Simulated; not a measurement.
**Phonon-limited resistivity of AgMoPd in the AlB2 type**

Wanted: the electron–phonon coupling λ, α²F(ω) and the phonon-limited resistivity of AgMoPd in the AlB2 type, on meshes from cheap to dear.

Main program and level: unnamed code; DFT PBE, scalar-relativistic, plane waves, PAW; PAW set soft_1.

The structure was built from a prototype and need not be the compound's stable phase.

## Step 1: The starting structure

Symmetry: P-6m2, No. 187, hexagonal system. Conventional cell: a = 3.737 Å, b = 3.737 Å, c = 3.924 Å, α = 90.00°, β = 90.00°, γ = 120.00°. Mo has 6 Ag at 2.92 Å and 6 Pd at 2.92 Å nearest. Ag has 3 Pd at 2.16 Å and 6 Mo at 2.92 Å nearest. Pd has 3 Ag at 2.16 Å and 6 Mo at 2.92 Å nearest. Farther neighbours are not listed.

## Step 2: Rough relaxation

The start is far from rest, so a relaxation with loose thresholds does the first part.

input.yaml

```yaml
crystal:
  lattice:
    - [3.73681, 0.0, 0.0]
    - [-1.8684, 3.23617, 0.0]
    - [0.0, 0.0, 3.92365]
  atoms:
    - { symbol: Mo, position: [0.0, 0.0, 0.0] }
    - { symbol: Ag, position: [0.33333333, 0.66666667, 0.5] }
    - { symbol: Pd, position: [0.66666667, 0.33333333, 0.5] }
kpoints:
  mp_grid: { grid: [6, 6, 6] }
hamiltonian:
  xc: pbe
  pseudopotentials: { kind: paw, paw: { folder: soft_1 } }
scf:
  occupations: { method: gaussian, width: 0.1 }
output:
  forces: true
  stress: true
  eigenvalues: true
relax:
  adjacent_minimum: "off"
  f_tol: 0.05
  max_steps: 80
  cell: { stress_tol: 0.5 }
```

On the command line:

```
$ dft run input.yaml --threads 4 --pin off --max-ram 12288MiB --backend cpu --events-out ev --progress --plain --runs-dir out
```

Numbers of over 12 decimals in the logs are rounded to 6 here.

The log of the run:

```text
The last accepted step is kept in <dir> (removed where the run ends without a failure and the disk answers)
Engine: dft, x86_64-unknown-linux-gnu
Pseudopotentials: kind: paw
Pseudopotential: Mo, paw, valence charge 14, recommended cutoff 420 eV (normal), soft_1/Mo.paw
Pseudopotential: Ag, paw, valence charge 19, recommended cutoff 420 eV (normal), soft_1/Ag.paw
Pseudopotential: Pd, paw, valence charge 18, recommended cutoff 420 eV (normal), soft_1/Pd.paw
Functional definition: PBE
  parameter kappa = 0.804
  parameter beta = 0.066725
  exchange = pbe_x(kappa = kappa, mu = beta*pi^2/3)
  correlation = pbe_c(beta = beta)
Crystal: 3 atoms, lattice volume = 47.449 Å³
Basis set: ecut = 420 eV, 925 PW (Γ), exchange–correlation on 50×50×54 points (8 copies of the dense FFT grid, shifted against one another)
Bands: 31, of which v1, the nominal top of the filled ones, is band 26 counted from 1 (25 counted from 0)
Symmetry: 12 space group operations
Space group: P-6m2 (ITA 187), of the structure as read, at distance tolerance 3.6e-5 Å
k-points: 28 of 216 (time reversal used)
Non-local potential: Mo, projectors of the file, l = 0: 3, l = 1: 2, l = 2: 2, l = 3: 1
Non-local potential: Ag, projectors of the file, l = 0: 3, l = 1: 2, l = 2: 2, l = 3: 1
Non-local potential: Pd, projectors of the file, l = 0: 2, l = 1: 2, l = 2: 2, l = 3: 1
PAW form: soft (Blöchl's): semilocal exchange-correlation on the pseudo side does not see the compensation charge
PAW one-centre angular grid: Mo, 590 points (default); XC on 64 Gauss nodes
PAW one-centre angular grid: Ag, 590 points (default); XC on 64 Gauss nodes
PAW one-centre angular grid: Pd, 590 points (default); XC on 64 Gauss nodes
Initial density: superposition of atomic densities (chi_scale 0.1, normalization cell, long waves kept (reshape's long-wave potential 0.00 eV rms))
Initial wavefunctions: pseudopotential atomic-orbital guess
Functional: x = pbe(κ = 0.804, μ = 0.219515), c = pbe(β = 0.066725)
SCF iter   1: F=—  HF=-19515.704846 eV  |F-HF|=—  |Δ(HF+E_count)|=         —  Δρ=1.85e-1  dr2=2.35e1  ethr=3.10e-3  ⟨swp⟩=4.6  Hψ=2884  notcnv=0
preconditioner: auto → Kerker (q_TF=auto, 2.761 Å⁻¹)  [metal: Δε(μ)=0.029 eV  Ē_g=7.251 eV  σ=0.100 eV  W_gap=0.16  n_scr=20 (ndim 8)  ℏωp=28.0 eV  f_vac=0.000  D(μ)=4.71/eV (n_scr^D=70)]
SCF iter   2: F=—  HF=-19513.052178 eV  |F-HF|=—  |Δ(HF+E_count)|=    2.65e0  Δρ=8.57e-2  dr2=5.59e0  ethr=3.10e-3  ⟨swp⟩=2.0  Hψ=1780  notcnv=0  defer=13
SCF iter   3: F=—  HF=-19512.255773 eV  |F-HF|=—  |Δ(HF+E_count)|=   7.96e-1  Δρ=1.91e-2  dr2=1.31e-1  ethr=3.10e-3  ⟨swp⟩=2.2  Hψ=1361  notcnv=0  defer=12
SCF iter   4: F=—  HF=-19512.231021 eV  |F-HF|=—  |Δ(HF+E_count)|=   2.48e-2  Δρ=9.40e-3  dr2=5.97e-2  ethr=2.56e-4  ⟨swp⟩=2.1  Hψ=1756  notcnv=0  defer=9
SCF iter   5: F=—  HF=-19512.224025 eV  |F-HF|=—  |Δ(HF+E_count)|=   7.00e-3  Δρ=1.85e-3  dr2=2.06e-3  ethr=1.17e-4  ⟨swp⟩=1.0  Hψ=884  notcnv=0  defer=9
SCF iter   6: F=—  HF=-19512.223834 eV  |F-HF|=—  |Δ(HF+E_count)|=   1.91e-4  Δρ=7.38e-4  dr2=2.45e-4  ethr=4.05e-6  ⟨swp⟩=2.1  Hψ=1224  notcnv=0  defer=9
SCF iter   7: F=—  HF=-19512.223787 eV  |F-HF|=—  |Δ(HF+E_count)|=   4.63e-5  Δρ=2.12e-4  dr2=2.33e-5  ethr=4.81e-7  ⟨swp⟩=2.0  Hψ=1467  notcnv=0  defer=9
SCF iter   8: F=—  HF=-19512.223721 eV  |F-HF|=—  |Δ(HF+E_count)|=   6.59e-5  Δρ=6.78e-5  dr2=1.55e-6  ethr=4.58e-8  ⟨swp⟩=2.3  Hψ=1287  notcnv=0  defer=9
SCF iter   9: F=—  HF=-19512.223721 eV  |F-HF|=—  |Δ(HF+E_count)|=   4.25e-8  Δρ=2.51e-5  dr2=2.32e-7  ethr=3.05e-9  ⟨swp⟩=2.4  Hψ=1413  notcnv=0  defer=9
SCF iter  10: F=-19512.223721 eV  HF=-19512.223721 eV  |F-HF|=7.06e-10  |Δ(HF+E_count)|=   2.99e-8  Δρ=5.98e-6  dr2=1.39e-8  ethr=1.96e-10  ⟨swp⟩=6.0  Hψ=2983  notcnv=0
SCF 1 converged in 10 iterations: F = -19512.223721 eV  dr2 = 1.39e-8
  greatest PAW one-centre occupation: 1.001 electrons in one spin orbital (limit 2), on the Ag atom at site 1 (counted from 0), in its partial waves of l = 0
relax step   1: F+E_penalty+E_count = -19512.22372140 eV  Δ(F+E_penalty+E_count) = +0.000e0 eV  max|allowed force component| = 2.976e-16 eV/Å  Δτ_max = 0.0000 Å  P = +55.457 GPa  Ω = 47.449 Å³  (10 SCF iters, dr2 threshold 1.00e-7 eV, accepted)
Crystal: 3 atoms, lattice volume = 51.838 Å³
Basis set: ecut = 420 eV, 1057 PW (Γ), exchange–correlation on 50×50×54 points (8 copies of the dense FFT grid, shifted against one another)
Initial density: handed on by an earlier stage of this run
Initial wavefunctions: those handed on with the density
iter 1 solved again at ethr=7.90e-4 eV; its pass at ethr=3.10e-3 eV (dr2=4.03e-1 eV) is discarded
SCF iter   1: F=—  HF=-19514.194094 eV  |F-HF|=—  |Δ(HF+E_count)|=         —  Δρ=1.89e-2  dr2=4.05e-1  ethr=7.90e-4  ⟨swp⟩=1.0  Hψ=4506  notcnv=0
preconditioner: auto → Kerker (q_TF=auto, 2.721 Å⁻¹)  [metal: Δε(μ)=0.004 eV  Ē_g=6.615 eV  σ=0.100 eV  W_gap=0.02  n_scr=20 (ndim 8)  ℏωp=26.8 eV  f_vac=0.000  D(μ)=8.55/eV (n_scr^D=144)]
SCF iter   2: F=—  HF=-19514.155302 eV  |F-HF|=—  |Δ(HF+E_count)|=   3.88e-2  Δρ=9.19e-3  dr2=1.06e-1  ethr=7.90e-4  ⟨swp⟩=1.0  Hψ=868  notcnv=0
SCF iter   3: F=—  HF=-19514.140084 eV  |F-HF|=—  |Δ(HF+E_count)|=   1.52e-2  Δρ=1.91e-3  dr2=2.84e-3  ethr=2.08e-4  ⟨swp⟩=1.2  Hψ=874  notcnv=0
SCF iter   4: F=—  HF=-19514.139532 eV  |F-HF|=—  |Δ(HF+E_count)|=   5.53e-4  Δρ=8.68e-4  dr2=3.84e-4  ethr=5.56e-6  ⟨swp⟩=2.0  Hψ=1292  notcnv=0
SCF iter   5: F=—  HF=-19514.139460 eV  |F-HF|=—  |Δ(HF+E_count)|=   7.18e-5  Δρ=2.58e-4  dr2=5.43e-5  ethr=7.52e-7  ⟨swp⟩=2.8  Hψ=1536  notcnv=0
SCF iter   6: F=—  HF=-19514.139332 eV  |F-HF|=—  |Δ(HF+E_count)|=   1.28e-4  Δρ=1.03e-4  dr2=6.39e-6  ethr=1.06e-7  ⟨swp⟩=2.5  Hψ=1131  notcnv=0
SCF iter   7: F=—  HF=-19514.139331 eV  |F-HF|=—  |Δ(HF+E_count)|=   6.02e-7  Δρ=2.55e-5  dr2=6.07e-7  ethr=1.25e-8  ⟨swp⟩=1.5  Hψ=901  notcnv=0
SCF iter   8: F=-19514.139331 eV  HF=-19514.139331 eV  |F-HF|=4.57e-8  |Δ(HF+E_count)|=   2.78e-8  Δρ=9.45e-6  dr2=5.97e-8  ethr=5.88e-10  ⟨swp⟩=5.1  Hψ=2914  notcnv=0
SCF 2 converged in 8 iterations: F = -19514.139331 eV  dr2 = 5.97e-8
  greatest PAW one-centre occupation: 1.002 electrons in one spin orbital (limit 2), on the Ag atom at site 1 (counted from 0), in its partial waves of l = 0
relax step   2: F+E_penalty+E_count = -19514.13933101 eV  Δ(F+E_penalty+E_count) = -1.916e0 eV  max|allowed force component| = 1.141e-16 eV/Å  Δτ_max = 0.0000 Å  P = +23.652 GPa  Ω = 51.838 Å³  energy of the carried Pulay correction = -2.865e-3 eV  (8 SCF iters, dr2 threshold 3.00e-7 eV, accepted)
Crystal: 3 atoms, lattice volume = 53.210 Å³
[...]
[... from here on, the SCF cycles and remarks between the steps are left out ...]
relax step   4: F+E_penalty+E_count = -19516.21609715 eV  Δ(F+E_penalty+E_count) = -8.260e-1 eV  max|allowed force component| = 6.785e-17 eV/Å  Δτ_max = 0.0000 Å  P = +2.820 GPa  Ω = 52.955 Å³  energy of the carried Pulay correction = -4.229e-3 eV  (6 SCF iters, dr2 threshold 3.00e-7 eV, accepted)
relax step   5: F+E_penalty+E_count = -19516.93168219 eV  Δ(F+E_penalty+E_count) = -7.156e-1 eV  max|allowed force component| = 5.127e-17 eV/Å  Δτ_max = 0.0000 Å  P = -0.432 GPa  Ω = 51.836 Å³  energy of the carried Pulay correction = -3.885e-3 eV  (6 SCF iters, dr2 threshold 3.00e-7 eV, accepted)
relax step   6: F+E_penalty+E_count = -19517.60089077 eV  Δ(F+E_penalty+E_count) = -6.692e-1 eV  max|allowed force component| = 5.397e-17 eV/Å  Δτ_max = 0.0000 Å  P = -1.404 GPa  Ω = 50.170 Å³  energy of the carried Pulay correction = -3.176e-3 eV  (7 SCF iters, dr2 threshold 3.00e-7 eV, accepted)
relax step   7: F+E_penalty+E_count = -19518.18412969 eV  Δ(F+E_penalty+E_count) = -5.832e-1 eV  max|allowed force component| = 1.908e-17 eV/Å  Δτ_max = 0.0000 Å  P = +0.057 GPa  Ω = 48.231 Å³  energy of the carried Pulay correction = -2.245e-3 eV  (7 SCF iters, dr2 threshold 3.00e-7 eV, accepted)
relax step   8: F+E_penalty+E_count = -19518.63376006 eV  Δ(F+E_penalty+E_count) = -4.496e-1 eV  max|allowed force component| = 1.388e-17 eV/Å  Δτ_max = 0.0000 Å  P = -0.857 GPa  Ω = 47.182 Å³  energy of the carried Pulay correction = -1.900e-3 eV  (6 SCF iters, dr2 threshold 3.00e-7 eV, accepted)
relax step   9: F+E_penalty+E_count = -19518.67681146 eV  Δ(F+E_penalty+E_count) = -4.305e-2 eV  max|allowed force component| = 5.089e-17 eV/Å  Δτ_max = 0.0000 Å  P = +0.639 GPa  Ω = 46.607 Å³  energy of the carried Pulay correction = -1.651e-3 eV  (6 SCF iters, dr2 threshold 3.00e-7 eV, accepted)
relax step  10: F+E_penalty+E_count = -19518.67735345 eV  Δ(F+E_penalty+E_count) = -5.420e-4 eV  max|allowed force component| = 7.556e-17 eV/Å  Δτ_max = 0.0000 Å  P = -0.069 GPa  Ω = 46.763 Å³  energy of the carried Pulay correction = -1.745e-3 eV  (6 SCF iters, dr2 threshold 3.00e-7 eV, accepted)
relax step  11: F+E_penalty+E_count = -19518.78198115 eV  Δ(F+E_penalty+E_count) = -1.046e-1 eV  max|allowed force component| = 6.708e-17 eV/Å  Δτ_max = 0.0000 Å  P = +3.579 GPa  Ω = 46.763 Å³  stress off target by 5.26e0 GPa  SCF on the basis re-selected at this cell (its energy is not comparable with the rows above)  (6 SCF iters)
relax step  12: F+E_penalty+E_count = -19518.79792991 eV  Δ(F+E_penalty+E_count) = -1.595e-2 eV  max|allowed force component| = 2.467e-17 eV/Å  Δτ_max = 0.0000 Å  P = +0.778 GPa  Ω = 47.465 Å³  energy of the carried Pulay correction = -3.527e-4 eV  (6 SCF iters, dr2 threshold 3.00e-7 eV, accepted)
relax step  13: F+E_penalty+E_count = -19518.79892127 eV  Δ(F+E_penalty+E_count) = -9.914e-4 eV  max|allowed force component| = 2.005e-17 eV/Å  Δτ_max = 0.0000 Å  P = -0.013 GPa  Ω = 47.683 Å³  energy of the carried Pulay correction = -4.619e-4 eV  (6 SCF iters, dr2 threshold 3.00e-7 eV, accepted)
iter 1 solved again at ethr=1.52e-8 eV; its pass at ethr=3.10e-3 eV (dr2=7.75e-6 eV) is discarded
SCF iter   1: F=—  HF=-19518.799369 eV  |F-HF|=—  |Δ(HF+E_count)|=         —  Δρ=1.18e-4  dr2=3.61e-7  ethr=1.52e-8  ⟨swp⟩=3.0  Hψ=5216  notcnv=0
preconditioner: auto → none  [metal: Δε(μ)=0.094 eV  Ē_g=6.954 eV  σ=0.100 eV  W_gap=0.44  n_scr=8 (ndim 8)  ℏωp=27.9 eV  f_vac=0.000  D(μ)=0.72/eV (n_scr^D=6)]
SCF iter   2: F=—  HF=-19518.799349 eV  |F-HF|=—  |Δ(HF+E_count)|=   1.99e-5  Δρ=5.78e-5  dr2=7.67e-8  ethr=7.08e-10  ⟨swp⟩=2.5  Hψ=1559  notcnv=0
SCF iter   3: F=—  HF=-19518.799353 eV  |F-HF|=—  |Δ(HF+E_count)|=   3.36e-6  Δρ=1.22e-5  dr2=6.61e-9  ethr=1.50e-10  ⟨swp⟩=2.1  Hψ=1132  notcnv=0
iter 4 did not close the SCF: its close was put off for the readings that it lacked (scf_convergence_deferred on its scf_iter line)
SCF iter   4: F=-19518.799353 eV  HF=-19518.799353 eV  |F-HF|=2.07e-9  |Δ(HF+E_count)|=   1.43e-7  Δρ=1.52e-6  dr2=1.30e-10  ethr=1.30e-11  ⟨swp⟩=2.0  Hψ=1470  notcnv=0
iter 5 did not close the SCF: its close was put off for the readings that it lacked (scf_convergence_deferred on its scf_iter line)
SCF iter   5: F=-19518.799353 eV  HF=-19518.799353 eV  |F-HF|=0.00e0  |Δ(HF+E_count)|=   2.07e-9  Δρ=1.54e-7  dr2=5.96e-12  ethr=1.00e-12  ⟨swp⟩=1.0  Hψ=868  notcnv=0
SCF iter   6: F=-19518.799353 eV  HF=-19518.799353 eV  |F-HF|=0.00e0  |Δ(HF+E_count)|=    0.00e0  Δρ=2.85e-8  dr2=2.36e-13  ethr=1.00e-12  ⟨swp⟩=1.0  Hψ=1848  notcnv=0
SCF 14 converged in 6 iterations: F = -19518.799353 eV  dr2 = 2.36e-13
relax step  14: F+E_penalty+E_count = -19518.79935285 eV  Δ(F+E_penalty+E_count) = -4.316e-4 eV  max|allowed force component| = 2.082e-17 eV/Å  Δτ_max = 0.0000 Å  P = -0.021 GPa  Ω = 47.683 Å³  stress off target by 6.52e-2 GPa  SCF on the basis re-selected at this cell (its energy is not comparable with the rows above)  (6 SCF iters)
basis re-selected at this cell: Δ(F+E_penalty+E_count) = -4.316e-4 eV, ΔP = -0.009 GPa vs the last step (what re-selecting the basis moved, of the pressure what is left beyond the Pulay correction that the steps carried, after the strain that the cell walked since its last selection, with what the two solves' SCF thresholds leave and, on support functions, any second-order correction that the steps lacked; it is no m [...]
SCF converged after 6 iterations
Free energy (F): -19518.799353 eV
Harris-Foulkes:  -19518.799353 eV  (|F-HF|=0.00e0)
Internal energy: -19518.795775 eV  (E = F + TS)
E sigma→0 (E₀):  -19518.797564 eV
Entropy (-TS):   -0.003578 eV (-1.193 meV/atom)
Fermi energy:    19.321340 eV
--- Per-component energies (eV) ---
  E_band       = -437.783174
  E_kinetic    = 1334.250577
  E_local      = -4853.263355  (includes V_loc(G=0)·N_el)
  E_nonlocal   = 549.461999
  E_hartree    = 2105.158675
  E_xc         = -473.658353
  E_vxc        = -596.119993  (∫ρ·V_xc dr)
  E_paw        = -10975.616834  (= ΣΔE_a)
  E_vpaw       = -1082.430436  (= ΣTr[D̂ρ^β])
  E_aug_tail   = 0.000677  (compensation charges beyond the density's cutoff)
  E_ewald      = -7205.129160
  E_smearing   = -0.003578  (= −TS)
  E_closure    = 0.000000  (closes the sum)
  Σ components = -19518.799353   (vs F -19518.799353, Δ=0.00e0)
--- Forces (eV/Å), atoms counted from 1 ---
  atom   1  Mo    -0.00000000     0.00000000     0.00000000
  atom   2  Ag     0.00000000    -0.00000000     0.00000000
  atom   3  Pd     0.00000000     0.00000000     0.00000000
  max |Σ_I F_I| component: 1.85e-17 eV/Å
--- Stress (GPa, compression-positive) ---
        0.000678      -0.000000       0.000000
        0.000000       0.000678       0.000000
        0.000000       0.000000      -0.065162
  P = ⅓ Tr σ = -0.0213 GPa (-0.213 kbar)
--- Band table (eV; the first three rows and the last of 28) ---
  k-point 0: bands = [... 22 lower, 17.4150, 17.4150, 17.7404, 17.7404, 21.3907, 21.3907, 25.3155, 25.6463, ... 1 higher]
  k-point 1: bands = [... 22 lower, 16.8689, 17.6898, 18.6031, 18.6031, 20.5142, 20.5142, 25.5377, 26.8985, ... 1 higher]
  k-point 2: bands = [... 22 lower, 17.4008, 19.5344, 19.5344, 19.8943, 19.8943, 20.3389, 25.9406, 26.2938, ... 1 higher]
  k-point 27: bands = [... 22 lower, 18.1110, 18.5302, 18.7182, 19.4956, 21.7226, 21.7463, 23.6273, 23.7108, ... 1 higher]
--- Relaxed structure (12 steps of the walk, 12 accepted, 2 SCFs on fresh bases) ---
  F+E_penalty+E_count = -19518.79935285 eV   max|allowed force component| = 2.082e-17 eV/Å   (the final SCF, on the basis selected at the relaxed cell)
  cell:  # Å, volume = 47.6826 Å³
    - [4.546806, -3.5124890896310687e-6, 0.0]
    - [-2.273400, 3.937652, 0.0]
    - [0.0, 0.0, 2.663278]
  atoms:
    - { symbol: Mo, position: [0, 0, 0.0] }
    - { symbol: Ag, position: [0.333333, 0.666667, 0.500000] }
    - { symbol: Pd, position: [0.666667, 0.333333, 0.500000] }
```

Run time: 23 s. Hardware: 4 threads of Intel Xeon Platinum 8488C (Sapphire Rapids), shared host; peak memory 0.55 GiB; 81 s of CPU time.

Relaxation path:

```tsv
step	energy less that of the first step (eV)	largest force component (eV/Å)	pressure (GPa)	volume (Å³)
1	0.0000	0.0000	55.46	47.45
2	-1.9156	0.0000	23.65	51.84
3	-3.1664	0.0000	9.23	53.21
4	-3.9924	0.0000	2.82	52.96
5	-4.7080	0.0000	-0.43	51.84
6	-5.3772	0.0000	-1.40	50.17
7	-5.9604	0.0000	0.06	48.23
8	-6.4100	0.0000	-0.86	47.18
9	-6.4531	0.0000	0.64	46.61
10	-6.4536	0.0000	-0.07	46.76
11*	-6.5583	0.0000	3.58	46.76
12	-6.5742	0.0000	0.78	47.46
13	-6.5752	0.0000	-0.01	47.68
14*	-6.5756	0.0000	-0.02	47.68
```

Relaxation steps marked * repeat the geometry before them on a plane-wave basis chosen anew for their cell, so energy and pressure can jump there.

The run keeps the 12 symmetry operations that it works with, so distortions that break them were not tested.

```tsv
cell as run	before	after	change
a (Å)	3.737	4.547	+21.7 %
b (Å)	3.737	4.547	+21.7 %
c (Å)	3.924	2.663	-32.1 %
volume (Å³/atom)	15.82	15.89	+0.5 %
```

The relaxed structure:

```xyz
3
Lattice="4.5468 0.0000 0.0000 -2.2734 3.9377 0.0000 0.0000 0.0000 2.6633" Properties=species:S:1:pos:R:3 pbc="T T T"
Mo    0.0000    0.0000    0.0000
Ag    0.0000    2.6251    1.3316
Pd    2.2734    1.3125    1.3316
```

Numbers from this step:

```
pressure          : -0.02127 GPa
volume per atom   : 15.89 Å³/atom
metallic on mesh  : yes
gap on the k-mesh : 0 eV
```

The largest force is now zero by symmetry and the largest stress component 0.065 GPa.

## Step 3: Relaxing cell and atoms

Lattice constant and positions set the bands and the force constants, so the cell is relaxed first.

input.yaml, the sections that differ from step 2:

```yaml
crystal:
  lattice:
    - [4.5468064051, -3.5125e-06, 0.0]
    - [-2.2734001606, 3.9376516091, 0.0]
    - [0.0, 0.0, 2.6632781149]
  atoms:
    - { symbol: Mo, position: [0.0, 0.0, 0.0] }
    - { symbol: Ag, position: [0.3333333333, 0.6666666667, 0.5] }
    - { symbol: Pd, position: [0.6666666667, 0.3333333333, 0.5] }
kpoints:
  mp_grid: { grid: [9, 9, 12] }
relax:
  adjacent_minimum: "off"
  f_tol: 0.005
  max_steps: 80
  cell: { stress_tol: 0.05 }
# hamiltonian, scf, output: as in step 2
```

The log of the run:

```text
[the first part of the log is left out]
  E_vxc        = -596.016106  (∫ρ·V_xc dr)
  E_paw        = -10975.497198  (= ΣΔE_a)
  E_vpaw       = -1082.228165  (= ΣTr[D̂ρ^β])
  E_aug_tail   = 0.000681  (compensation charges beyond the density's cutoff)
  E_ewald      = -7199.062026
  E_smearing   = -0.009472  (= −TS)
  E_closure    = 0.000000  (closes the sum)
  Σ components = -19518.724532   (vs F -19518.724532, Δ=0.00e0)
[...]
--- Stress (GPa, compression-positive) ---
       -0.007391       0.000000       0.000000
        0.000000      -0.007391       0.000000
        0.000000       0.000000       0.000554
  P = ⅓ Tr σ = -0.0047 GPa (-0.047 kbar)
--- Band table (eV; the first three rows and the last of 84) ---
[...]
--- Relaxed structure (4 steps of the walk, 4 accepted, 1 SCFs on fresh bases) ---
[...]
cell:  # Å, volume = 47.8056 Å³
    - [4.543017, -3.509592950480985e-6, 0.0]
    - [-2.271505, 3.934370, 0.0]
    - [0.0, 0.0, 2.674607]
  atoms:
    - { symbol: Mo, position: [0, 0, 0.0] }
    - { symbol: Ag, position: [0.333333, 0.666667, 0.500000] }
    - { symbol: Pd, position: [0.666667, 0.333333, 0.500000] }
```

Elapsed: 20 s, on 4 threads; peak memory 0.64 GiB.

Step by step:

```tsv
step	energy less that of the first step (eV)	largest force component (eV/Å)	pressure (GPa)	volume (Å³)
1	0.0000	0.0000	0.54	47.68
2	-0.0005	0.0000	-0.60	47.96
3	-0.0010	0.0000	0.14	47.77
4	-0.0010	0.0000	0.00	47.81
5	-0.0011	0.0000	0.00	47.81
```

The log counts 1 steps on a newly chosen plane-wave basis, not all of them marked here; energy and pressure can jump at such steps.

```tsv
conventional cell, symmetrised	before	after	change
a (Å)	4.547	4.543	-0.1 %
b (Å)	4.547	4.543	-0.1 %
c (Å)	2.663	2.675	+0.4 %
volume (Å³/atom)	15.89	15.94	+0.3 %
```

The relaxed structure:

```cif
data_structure
_symmetry_space_group_name_H-M 'P 1'
_symmetry_Int_Tables_number 1
_cell_length_a 4.5430
_cell_length_b 4.5430
_cell_length_c 2.6746
_cell_angle_alpha 90.000
_cell_angle_beta 90.000
_cell_angle_gamma 120.000
_cell_volume 47.81
loop_
_atom_site_label
_atom_site_type_symbol
_atom_site_fract_x
_atom_site_fract_y
_atom_site_fract_z
_atom_site_occupancy
Mo1 Mo 0.00000 0.00000 0.00000 1
Ag2 Ag 0.33333 0.66667 0.50000 1
Pd3 Pd 0.66667 0.33333 0.50000 1
```

Numbers from this step:

* pressure: -0.004742 GPa
* volume per atom: 15.94 Å³/atom

The largest force is now zero by symmetry and the largest stress component 0.0074 GPa.

(Part 1 of 5 ends here.)

[Logs are printed without paths, hosts, clocks, repeated set-up lines and the standing remarks that a program may print on its own settings, such as how far it seeks lower states.]

[Hosts, paths, dates, database ids (printed as entryN), source tags and the programs' standing remarks are cut or masked in the printed files.]
